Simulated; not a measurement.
# Na on Ru(0001): change of the work function

Aim: the work function of Ru(0001) at several coverages of Na (hcp site), and the dipole that each adsorbate carries.

Main program and level: unnamed code; plane-wave DFT, PBE, built-in PAW, in the first sound run; inputs show where later runs differ.

This is a report of a sequence of runs, with most program output left out.

### 1. Starting point

The cell holds 4 atoms: 4 Ru. Its edges and angles: a = 2.700 Å, b = 2.700 Å, c = 24.415 Å, α = 90.0°, β = 90.0°, γ = 60.0°. Vacuum lies along c.

### 2. The clean slab

The bare slab comes first, as the zero from which every change is counted. The two lowest layers are held at bulk places and the upper ones relax. The dipole correction removes the false field that a one-sided slab makes across the periodic vacuum, so each face gets a flat vacuum level of its own.

File input.yaml:

```yaml
crystal:
  lattice:
    - [2.7, 0.0, 0.0]
    - [1.35, 2.3382685902, 0.0]
    - [0.0, 0.0, 24.4152]
  atoms:
    - { symbol: Ru, position: [0.6666666667, 0.6666666667, 0.3686228251] }
    - { symbol: Ru, position: [0.0, 0.0, 0.4562076084] }
    - { symbol: Ru, position: [0.6666666667, 0.6666666667, 0.5437923916] }
    - { symbol: Ru, position: [0.0, 0.0, 0.6313771749] }
kpoints:
  mp_grid: { grid: [13, 13, 1] }
hamiltonian:
  xc: pbe
scf:
  occupations: { method: fermi_dirac, width: 0.1 }
  convergence: { dr2_threshold: 1.0e-08 }
efield:
  axis: 3
  dipole_correction: true
  ramp_position: 0.97
  ramp_width: 0.06
relax:
  f_tol: 0.02
  max_steps: 60
  constraints: [{ sites: [0, 1] }]
output:
  write_potential: true
  write_density: true
  volumetric_format: npy
```

Launch:

```bash
> dft run input.yaml --threads 8 --pin off --max-ram 12288MiB --backend cpu --events-out ev --progress --plain --runs-dir out
```

Wall time 2.7 s (8 threads of Intel Xeon 6975P-C (Granite Rapids), shared host); peak memory 0.63 GiB; 18 s of CPU time.

The steps of the relaxation:

| step | energy less that of the first step (eV) | largest force component (eV/Å) |
| --- | --- | --- |
| 1 | 0.0000 | 0.5687 |
| 2 | -0.0124 | 0.2629 |
| 3 | -0.0158 | 0.0160 |

Forces are held to the 6 operations that the run works with; a distortion that breaks them can't arise in this run.

The atoms that moved most (Å):

| atom | dx | dy | dz | length |
| --- | --- | --- | --- | --- |
| Ru4 | 0.000 | 0.000 | -0.038 | 0.038 |
| Ru3 | 0.000 | 0.000 | 0.021 | 0.021 |

Final coordinates:

```xyz
4
Lattice="2.7000 0.0000 0.0000 1.3500 2.3383 0.0000 0.0000 0.0000 24.4152" Properties=species:S:1:pos:R:3
Ru    2.7000    1.5588    9.0000
Ru    0.0000    0.0000   11.1384
Ru    2.7000    1.5588   13.2976
Ru    0.0000    0.0000   15.3772
```

This step gave:

| Property | Result |
| --- | --- |
| energy at zero smearing | -23512.6519 eV |
| work function, upper face | 5.030 eV |
| work function, lower face | 5.061 eV |
| dipole along the normal | 0.001092 e·Å |
| step between the vacuum levels | -0.03130 eV |

Running mean over 2.138 Å of the planar mean; the ramp of the sawtooth is left out. Table of electron's electrostatic potential energy less the Fermi level by z:

| z (Å) | electron's electrostatic potential energy less the Fermi level (eV) |
| --- | --- |
| 3.0 | 5.06 |
| 3.5 | 5.06 |
| 4.0 | 5.06 |
| 4.5 | 5.06 |
| 5.0 | 5.05 |
| 5.5 | 5.03 |
| 6.0 | 4.97 |
| 6.5 | 4.74 |
| 7.0 | 3.92 |
| 7.5 | 0.726 |
| 8.0 | -6.29 |
| 8.5 | -12.4 |
| 9.0 | -14.3 |
| 9.5 | -14.5 |
| 10.0 | -14.7 |
| 10.5 | -14.7 |
| 11.0 | -14.8 |
| 11.5 | -14.8 |
| 12.0 | -14.6 |
| 12.5 | -14.6 |
| 13.0 | -14.9 |
| 13.5 | -15.0 |
| 14.0 | -15.5 |
| 14.5 | -15.5 |
| 15.0 | -14.9 |
| 15.5 | -14.2 |
| 16.0 | -11.4 |
| 16.5 | -4.44 |
| 17.0 | 1.86 |
| 17.5 | 4.20 |
| 18.0 | 4.79 |
| 18.5 | 4.96 |
| 19.0 | 5.01 |
| 19.5 | 5.02 |
| 20.0 | 5.03 |
| 20.5 | 5.03 |
| 21.0 | 5.03 |

The relaxation took 3 steps and lowered the energy by 0.016 eV; the largest force on the free atoms ends at 0.016 eV/Å.

The work function of the upper face is 5.03 eV.

### 3. The covered slab, k-mesh 5×5×1, coverage 0.111 ML

System of this step: Na/Ru(0001). The cell holds 37 atoms: 36 Ru and 1 Na. Cell: a = 8.100 Å, b = 8.100 Å, c = 27.259 Å, α = 90.0°, β = 90.0°, γ = 60.0°. Vacuum lies along c.

The clean slab as it ended is repeated in the plane and the adsorbate is set on one face; the cell's size fixes the coverage, and the k-mesh shrinks with it to keep the sampling density about even. Adsorbate and upper layers relax, since the dipole depends on the height.

File input.yaml:

```yaml
crystal:
  lattice:
    - [8.1, 0.0, 0.0]
    - [4.05, 7.0148057706, 0.0]
    - [0.0, 0.0, 27.2585486559]
  atoms:
    - { symbol: Ru, position: [0.2222222222, 0.2222222222, 0.3301716505] }
    - { symbol: Ru, position: [0.0, 0.0, 0.4086204347] }
    - { symbol: Ru, position: [0.2222222222, 0.2222222222, 0.4878333117] }
    - { symbol: Ru, position: [0.0, 0.0, 0.5641239072] }
    - { symbol: Ru, position: [0.2222222222, 0.5555555556, 0.3301716505] }
    - { symbol: Ru, position: [0.0, 0.3333333333, 0.4086204347] }
    - { symbol: Ru, position: [0.2222222222, 0.5555555556, 0.4878333117] }
    - { symbol: Ru, position: [0.0, 0.3333333333, 0.5641239072] }
[... 25 atom lines left out ...]
    - { symbol: Ru, position: [0.6666666667, 0.6666666667, 0.4086204347] }
    - { symbol: Ru, position: [0.8888888889, 0.8888888889, 0.4878333117] }
    - { symbol: Ru, position: [0.6666666667, 0.6666666667, 0.5641239072] }
    - { symbol: Na, position: [0.2222222222, 0.2222222222, 0.6698283495] }
kpoints:
  mp_grid: { grid: [5, 5, 1] }
hamiltonian:
  xc: pbe
scf:
  occupations: { method: fermi_dirac, width: 0.1 }
  convergence: { dr2_threshold: 1.0e-08 }
efield:
  axis: 3
  dipole_correction: true
  ramp_position: 0.97
  ramp_width: 0.06
relax:
  f_tol: 0.02
  max_steps: 60
  constraints:
    - { sites: [0, 1, 4, 5, 8, 9, 12, 13, 16, 17, 20, 21, 24, 25, 28, 29, 32, 33] }
output:
  bader: true
  write_potential: true
  write_density: true
  volumetric_format: npy
```

Wall time 2.2 min (8 threads); peak memory 9.8 GiB.

The steps of the relaxation:

| step | energy less that of the first step (eV) | largest force component (eV/Å) |
| --- | --- | --- |
| 1 | 0.0000 | 0.5933 |
| 2 | -0.0581 | 0.4168 |
| 3 | -0.0959 | 0.0803 |
| 4 | -0.0971 | 0.0161 |

The run keeps the 6 symmetry operations that it works with, so distortions that break them were not tested.

The atoms that moved most (Å):

| atom | dx | dy | dz | length |
| --- | --- | --- | --- | --- |
| Na37 | 0.000 | 0.000 | -0.273 | 0.273 |
| Ru12 | 0.000 | -0.006 | 0.014 | 0.015 |
| Ru28 | -0.005 | 0.003 | 0.014 | 0.015 |
| Ru4 | 0.005 | 0.003 | 0.014 | 0.015 |
| Ru16 | 0.000 | -0.008 | -0.002 | 0.008 |
| Ru8 | -0.007 | 0.004 | -0.002 | 0.008 |
| Ru20 | 0.007 | 0.004 | -0.002 | 0.008 |
| Ru32 | 0.000 | -0.002 | 0.007 | 0.007 |

Final coordinates:

```xyz
37
Lattice="8.1000 0.0000 0.0000 4.0500 7.0148 0.0000 0.0000 0.0000 27.2585" Properties=species:S:1:pos:R:3
Ru    2.7000    1.5588    9.0000
Ru    0.0000    0.0000   11.1384
Ru    2.7000    1.5588   13.2947
Ru    0.0048    0.0028   15.3909
Ru    4.0500    3.8971    9.0000
Ru    1.3500    2.3383   11.1384
Ru    4.0492    3.9011   13.2924
Ru    1.3433    2.3422   15.3753
Ru    5.4000    6.2354    9.0000
Ru    2.7000    4.6765   11.1384
Ru    5.3961    6.2341   13.2924
Ru    2.7000    4.6710   15.3909
Ru    5.4000    1.5588    9.0000
Ru    2.7000    0.0000   11.1384
Ru    5.4031    1.5561   13.2924
Ru    2.7000   -0.0078   15.3753
Ru    6.7500    3.8971    9.0000
Ru    4.0500    2.3383   11.1384
Ru    6.7500    3.8971   13.2975
Ru    4.0567    2.3422   15.3753
Ru    8.1000    6.2354    9.0000
Ru    5.4000    4.6765   11.1384
Ru    8.1039    6.2341   13.2924
Ru    5.3980    4.6777   15.3840
Ru    8.1000    1.5588    9.0000
Ru    5.4000    0.0000   11.1384
Ru    8.0969    1.5561   13.2924
Ru    5.3952    0.0028   15.3909
Ru    9.4500    3.8971    9.0000
Ru    6.7500    2.3383   11.1384
Ru    9.4508    3.9011   13.2924
Ru    6.7500    2.3360   15.3840
Ru   10.8000    6.2354    9.0000
Ru    8.1000    4.6765   11.1384
Ru   10.8000    6.2354   13.3025
Ru    8.1020    4.6777   15.3840
Na    2.7000    1.5588   17.9854
```

Numbers from this step:

| Quantity | Value |
| --- | --- |
| energy at zero smearing | -213101.3458 eV |
| work function, upper face | 2.870 eV |
| work function, lower face | 5.072 eV |
| dipole along the normal | 0.6915 e·Å |
| step between the vacuum levels | -2.202 eV |

Running mean over 2.138 Å of the planar mean; the ramp of the sawtooth is left out. The electron's electrostatic potential energy less the Fermi level by z:

| z (Å) | electron's electrostatic potential energy less the Fermi level (eV) |
| --- | --- |
| 3.5 | 5.07 |
| 4.0 | 5.07 |
| 4.5 | 5.07 |
| 5.0 | 5.07 |
| 5.5 | 5.05 |
| 6.0 | 4.98 |
| 6.5 | 4.75 |
| 7.0 | 3.94 |
| 7.5 | 0.750 |
| 8.0 | -6.27 |
| 8.5 | -12.4 |
| 9.0 | -14.3 |
| 9.5 | -14.5 |
| 10.0 | -14.7 |
| 10.5 | -14.7 |
| 11.0 | -14.8 |
| 11.5 | -14.8 |
| 12.0 | -14.7 |
| 12.5 | -14.7 |
| 13.0 | -14.8 |
| 13.5 | -15.0 |
| 14.0 | -15.3 |
| 14.5 | -15.4 |
| 15.0 | -14.8 |
| 15.5 | -14.1 |
| 16.0 | -11.4 |
| 16.5 | -4.85 |
| 17.0 | 0.878 |
| 17.5 | 2.57 |
| 18.0 | 2.67 |
| 18.5 | 2.52 |
| 19.0 | 2.59 |
| 19.5 | 2.79 |
| 20.0 | 2.85 |
| 20.5 | 2.86 |
| 21.0 | 2.87 |
| 21.5 | 2.87 |
| 22.0 | 2.87 |
| 22.5 | 2.87 |
| 23.0 | 2.87 |
| 23.5 | 2.87 |
| 24.0 | 2.87 |

The relaxation took 4 steps and lowered the energy by 0.097 eV; the largest force on the free atoms ends at 0.016 eV/Å.

The covered face has 2.87 eV, -2.16 eV against the clean one; the bare back face has moved by +0.01 eV, a measure of how thin the slab is.

### 4. The covered slab, k-mesh 7×7×1, coverage 0.25 ML

System of this step: Na/Ru(0001). The cell holds 17 atoms: 16 Ru and 1 Na. Its edges and angles: a = 5.400 Å, b = 5.400 Å, c = 27.259 Å, α = 90.0°, β = 90.0°, γ = 60.0°. Vacuum lies along c.

Another coverage, to see how the dipoles act on each other as their distance changes.

File input.yaml:

```yaml
crystal:
  lattice:
    - [5.4, 0.0, 0.0]
    - [2.7, 4.6765371804, 0.0]
    - [0.0, 0.0, 27.2585486559]
  atoms:
    - { symbol: Ru, position: [0.3333333333, 0.3333333333, 0.3301716505] }
    - { symbol: Ru, position: [0.0, 0.0, 0.4086204347] }
    - { symbol: Ru, position: [0.3333333333, 0.3333333333, 0.4878333117] }
    - { symbol: Ru, position: [0.0, 0.0, 0.5641239072] }
    - { symbol: Ru, position: [0.3333333333, 0.8333333333, 0.3301716505] }
    - { symbol: Ru, position: [0.0, 0.5, 0.4086204347] }
    - { symbol: Ru, position: [0.3333333333, 0.8333333333, 0.4878333117] }
    - { symbol: Ru, position: [0.0, 0.5, 0.5641239072] }
    - { symbol: Ru, position: [0.8333333333, 0.3333333333, 0.3301716505] }
    - { symbol: Ru, position: [0.5, 0.0, 0.4086204347] }
    - { symbol: Ru, position: [0.8333333333, 0.3333333333, 0.4878333117] }
    - { symbol: Ru, position: [0.5, 0.0, 0.5641239072] }
    - { symbol: Ru, position: [0.8333333333, 0.8333333333, 0.3301716505] }
    - { symbol: Ru, position: [0.5, 0.5, 0.4086204347] }
    - { symbol: Ru, position: [0.8333333333, 0.8333333333, 0.4878333117] }
    - { symbol: Ru, position: [0.5, 0.5, 0.5641239072] }
    - { symbol: Na, position: [0.3333333333, 0.3333333333, 0.6698283495] }
kpoints:
  mp_grid: { grid: [7, 7, 1] }
hamiltonian:
  xc: pbe
scf:
  occupations: { method: fermi_dirac, width: 0.1 }
  convergence: { dr2_threshold: 1.0e-08 }
efield:
  axis: 3
  dipole_correction: true
  ramp_position: 0.97
  ramp_width: 0.06
relax:
  f_tol: 0.02
  max_steps: 60
  constraints: [{ sites: [0, 1, 4, 5, 8, 9, 12, 13] }]
output:
  bader: true
  dos: { projected: true, e_range: [-8, 4] }
  write_potential: true
  write_density: true
  volumetric_format: npy
  elf: true
```

Elapsed: 39 s, on 8 threads; peak memory 4.3 GiB.

Step by step:

| step | energy less that of the first step (eV) | largest force component (eV/Å) |
| --- | --- | --- |
| 1 | 0.0000 | 0.6298 |
| 2 | -0.0665 | 0.4909 |
| 3 | -0.1243 | 0.0956 |
| 4 | -0.1265 | 0.0172 |

The run keeps the 6 symmetry operations that it works with, so distortions that break them were not tested.

The atoms that moved most (Å):

| atom | dx | dy | dz | length |
| --- | --- | --- | --- | --- |
| Na17 | 0.000 | 0.000 | -0.332 | 0.332 |
| Ru4 | 0.000 | 0.000 | 0.025 | 0.025 |
| Ru16 | 0.015 | 0.009 | 0.001 | 0.018 |
| Ru12 | 0.000 | -0.018 | 0.001 | 0.018 |
| Ru8 | -0.015 | 0.009 | 0.001 | 0.018 |
| Ru15 | 0.002 | 0.001 | -0.006 | 0.007 |
| Ru11 | 0.000 | -0.003 | -0.006 | 0.007 |
| Ru7 | -0.002 | 0.001 | -0.006 | 0.007 |

Numbers from this step:

```
energy at zero smearing        : -95537.8867 eV
work function, upper face      : 1.774 eV
work function, lower face      : 5.061 eV
dipole along the normal        : 0.4587 e·Å
step between the vacuum levels : -3.287 eV
```

Running mean over 2.138 Å of the planar mean; the ramp of the sawtooth is left out. Table of electron's electrostatic potential energy less the Fermi level by z:

| z (Å) | electron's electrostatic potential energy less the Fermi level (eV) |
| --- | --- |
| 4 | 5.06 |
| 5 | 5.05 |
| 6 | 4.97 |
| 7 | 3.93 |
| 8 | -6.28 |
| 9 | -14.3 |
| 10 | -14.7 |
| 11 | -14.8 |
| 12 | -14.6 |
| 13 | -14.8 |
| 14 | -15.3 |
| 15 | -14.8 |
| 16 | -11.5 |
| 17 | -0.238 |
| 18 | 0.731 |
| 19 | 0.899 |
| 20 | 1.63 |
| 21 | 1.74 |
| 22 | 1.77 |
| 23 | 1.77 |
| 24 | 1.77 |

The density of states has structure finer than the step of the table below, so its rows give means over 0.25 eV, whole bins alone (the curve runs from -8 to 1.98 eV). Peaks (eV: height): -5.320: 38.4, -4.120: 61.0, -2.890: 43.5, -2.200: 39.9, -1.950: 41.2, 0.960: 50.6, 1.470: 38.3.

Table of density of states by energy, zero at the Fermi level; means over each step:

| energy (eV) | density of states (states/eV a cell) |
| --- | --- |
| -7.75 | 0 |
| -7.50 | 0.296 |
| -7.25 | 0.866 |
| -7.00 | 0.930 |
| -6.75 | 0.963 |
| -6.50 | 1.09 |
| -6.25 | 2.05 |
| -6.00 | 7.47 |
| -5.75 | 18.2 |
| -5.50 | 18.5 |
| -5.25 | 23.4 |
| -5.00 | 19.1 |
| -4.75 | 15.1 |
| -4.50 | 25.7 |
| -4.25 | 22.7 |
| -4.00 | 19.2 |
| -3.75 | 16.6 |
| -3.50 | 18.2 |
| -3.25 | 11.0 |
| -3.00 | 22.9 |
| -2.75 | 29.4 |
| -2.50 | 20.4 |
| -2.25 | 28.9 |
| -2.00 | 32.8 |
| -1.75 | 28.6 |
| -1.50 | 26.2 |
| -1.25 | 21.5 |
| -1.00 | 16.9 |
| -0.75 | 14.7 |
| -0.50 | 19.6 |
| -0.25 | 20.4 |
| 0.00 | 18.0 |
| 0.25 | 17.6 |
| 0.50 | 22.1 |
| 0.75 | 17.5 |
| 1.00 | 32.0 |
| 1.25 | 27.7 |
| 1.50 | 28.3 |
| 1.75 | 13.4 |

Projected DOS per atom over height of the atomic layer and energy from the Fermi level. Layers: Ru4 Ru4 Ru4 Ru4 Na from below.

Ten even steps from '0' (0.00 states/eV) to '9' (2.34 states/eV), each cell a mean:
```
33331
68853
65563
54451
63350
63350
53341
76570
96690
75580
67670
34440
44440
56550
65550
36640
27830
03410
00000
00000
00000
00000
```
Columns: height of the atomic layer (Å) from 9 to 17.9 (not evenly spaced); rows upwards: energy from the Fermi level (eV) from -7.96 to 1.95.

ELF in the ca plane at fractional y = 0.333, with atoms of Ru and Na within 0.2 Å of it. It is the smooth field of the valence electrons, not physical close to the nuclei.

Values, 8 rows by 16 columns, each cell a mean:
```
0.59 0.36 0.26 0.28 0.53 0.44 0.27 0.29 0.29 0.22 0.12 0.05 0.01 0.00 0.00 0.00
0.55 0.39 0.28 0.28 0.52 0.48 0.29 0.32 0.30 0.21 0.11 0.04 0.01 0.00 0.00 0.00
0.39 0.28 0.31 0.27 0.35 0.31 0.29 0.28 0.26 0.18 0.11 0.08 0.02 0.00 0.00 0.00
0.30 0.25 0.37 0.26 0.29 0.28 0.31 0.30 0.19 0.08 0.03 0.10 0.05 0.01 0.00 0.00
0.58 0.36 0.26 0.27 0.52 0.44 0.27 0.31 0.19 0.50 0.17 0.08 0.08 0.01 0.00 0.00
0.54 0.39 0.28 0.28 0.52 0.48 0.29 0.35 0.23 0.47 0.24 0.08 0.09 0.01 0.00 0.00
0.39 0.28 0.31 0.27 0.35 0.31 0.28 0.28 0.17 0.23 0.05 0.10 0.06 0.01 0.00 0.00
0.29 0.25 0.37 0.26 0.28 0.28 0.32 0.31 0.25 0.11 0.08 0.09 0.03 0.01 0.00 0.00
```
Columns run along c (16.0 Å, from fractional 0.32 to 0.90 of the cell), rows up along a (5.4 Å). Atoms in or near the plane, at fractional coordinates: Ru at (0.33, 0.33), Ru at (0.49, 0.33), Ru at (0.33, 0.83), Ru at (0.49, 0.83), Na at (0.66, 0.33).

Valence density in the ca plane at fractional y = 0.333, with atoms of Ru and Na within 0.2 Å of it. It is the smooth field of the valence electrons, not physical close to the nuclei.

Ten steps, logarithmic in the rise over the least value, from '0' (0 e/Å³) to '9' (15 e/Å³), each cell a mean:
```
67642233322467642233211000000000000000000000
88863222223688853222211000000000000000000000
88863222223688853222211000000000000000000000
77742223222577642233211000000000000000000000
44432344322344322344321000000000000000000000
22222345432222222355421000000000000000000000
34322344422234322344321001100000000000000000
67642233322467642233211125631000000000000000
88863222223688853222211159972000000000000000
88863222223688863222211169972000000000000000
77743223222577642223211136741000000000000000
44332344322344322344321001100000000000000000
22222355432222222355421000000000000000000000
33322344432233322344321000000000000000000000
```
Columns run along c (16.0 Å, from fractional 0.32 to 0.90 of the cell), rows up along a (5.4 Å). Atoms in or near the plane, at fractional coordinates: Ru at (0.33, 0.33), Ru at (0.49, 0.33), Ru at (0.33, 0.83), Ru at (0.49, 0.83), Na at (0.66, 0.33).

Electrostatic potential energy in the ca plane at fractional y = 0.333, with atoms of Ru and Na within 0.2 Å of it. With pseudopotentials it is smooth inside the atoms' cores, unlike the true potential.

Ten even steps from '0' (-83 eV) to '9' (9 eV), each cell a mean:
```
42479998999742489998999999999999999999999999
00058999998400159999999999999999999999999999
00058999998400059999999999999999999999999999
32379998999632479999999999999999999999999999
87899977899987899877899999999999999999999999
99999866789999999866799999999999999999999999
88899877799988899877899999999999999999999999
42479988999743479999999987689999999999999999
00058999998400059999999973158999999999999999
00058999998400059999999972158999999999999999
32379998999632479999999986689999999999999999
87899977899987899877899999999999999999999999
99999866789999999866799999999999999999999999
88899877799988899877899999999999999999999999
```
Columns run along c (16.0 Å, from fractional 0.32 to 0.90 of the cell; values clipped at the 3rd and 97th percentile), rows up along a (5.4 Å). Atoms in or near the plane, at fractional coordinates: Ru at (0.33, 0.33), Ru at (0.49, 0.33), Ru at (0.33, 0.83), Ru at (0.49, 0.83), Na at (0.66, 0.33).

The relaxation took 4 steps and lowered the energy by 0.13 eV; the largest force on the free atoms ends at 0.017 eV/Å.

By hand: a sheet of dipoles makes a step −p/(ε₀A) in the electron's potential. With e/ε₀ = 180.95 V·Å, p = 0.4587 e·Å and A = 25.25 Å², that is −180.95 × (0.4587) / 25.25 = -3.287 eV, and the two vacuum levels of the run differ by -3.287 eV.

The covered face has 1.77 eV, -3.26 eV against the clean one; the bare back face has moved by -0.00 eV, a measure of how thin the slab is.

### 5. Work function against coverage

This step: plane-wave DFT, PBE, built-in PAW; work function against coverage.

The runs are now put side by side.

This step gave:

- work function of the clean face: 5.030 eV
- largest change of the work function: -3.255 eV

Table of work function of the covered face by coverage:

| coverage (adsorbates/nm²) | work function of the covered face (eV) |
| --- | --- |
| 0.00 | 5.03 |
| 1.76 | 2.87 |
| 3.96 | 1.77 |

The dipole per adsorbate comes from the change of the cell's dipole. Coverage, by row:

| coverage (1/nm²) | coverage (ML) | work function (eV) | change (eV) | dipole per adsorbate, positive end outwards (debye) | mean height of the added atoms over the highest substrate atom (Å) |
| --- | --- | --- | --- | --- | --- |
| 1.76 | 0.1111 | 2.87 | -2.16 | 3.274 | 2.595 |
| 3.96 | 0.25 | 1.774 | -3.255 | 2.182 | 2.525 |

(Part 1 of 2 ends here.)

[Logs are printed without paths, hosts, clocks, repeated set-up lines and the standing remarks that a program may print on its own settings, such as how far it seeks lower states.]

[Hosts, paths, dates, database ids (printed as entryN), source tags and the programs' standing remarks are cut or masked in the printed files.]

[Maps of the electrostatic potential energy from the program leave out the sawtooth potential of an applied field or a dipole correction, so their vacuum need not be flat; planar profiles and work functions include it.]

[The density of states shown here was stored with 400 of the rows of the run's finer table, so its peaks can read low, often by over a quarter, or be missed, and its means over a window can be off by a tenth or more.]
